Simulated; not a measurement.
Computed results, one entry a study.

### BaCd2GaPb: relaxing a made-up structure

The structure is tetragonal, space group I4mm (No. 107). The conventional cell has a = 4.810 Å, b = 4.810 Å, c = 12.106 Å, α = 90.00°, β = 90.00°, γ = 90.00°. Nearest to Pb lie 1 Ga at 2.81 Å and 4 Cd at 3.03 Å and 4 Ba at 3.66 Å. Ba has 4 Pb at 3.66 Å and 4 Ga at 3.70 Å and 8 Cd at 3.74 to 3.99 Å nearest. Nearest to Cd lie 2 Ga at 2.78 Å and 2 Pb at 3.03 Å and 4 Cd at 3.40 Å and 4 Ba at 3.74 to 3.99 Å. Ga has 4 Cd at 2.78 Å and 1 Pb at 2.81 Å and 4 Ba at 3.70 Å nearest. Farther neighbours are not listed.

```
method               : DFT, r2SCAN, plane-wave PAW, files of the set soft_1, scalar-relativistic, no spin, cell and ions relaxed at zero pressure; PAW set soft_1 (and 1 further level or step)
program              : unnamed code
settings of one run  : cutoff 500 eV, 8×8×8 k-mesh, Fermi-Dirac occupations, smearing width 0.05 eV, PAW set soft 1
cost                 : 2 runs, 3.4 min in all on 4 threads of Arm Neoverse V1, shared host (the runs of this entry)
notes                : Bands cross the Fermi level, so it is a metal or semimetal at this level. The electron count is odd, which forces that without spin polarisation or a larger cell. Spin-orbit coupling is left out, which can matter for elements this heavy.
space group, relaxed : I4mm
conventional cell    : a = 4.810, b = 4.810, c = 12.106 Å; α = 90.0°, β = 90.0°, γ = 90.0°
volume per atom      : 28.00 Å³ (guess 29.02)
```

BaCd2GaPb relaxes to I4mm with a = 4.810, b = 4.810 and c = 12.106 Å. The guessed volume was 4 % too large.

[Logs are printed without paths, hosts, clocks, repeated set-up lines and the standing remarks that a program may print on its own settings, such as how far it seeks lower states.]

[Hosts, paths, dates, database ids (printed as entryN), source tags and the programs' standing remarks are cut or masked in the printed files.]
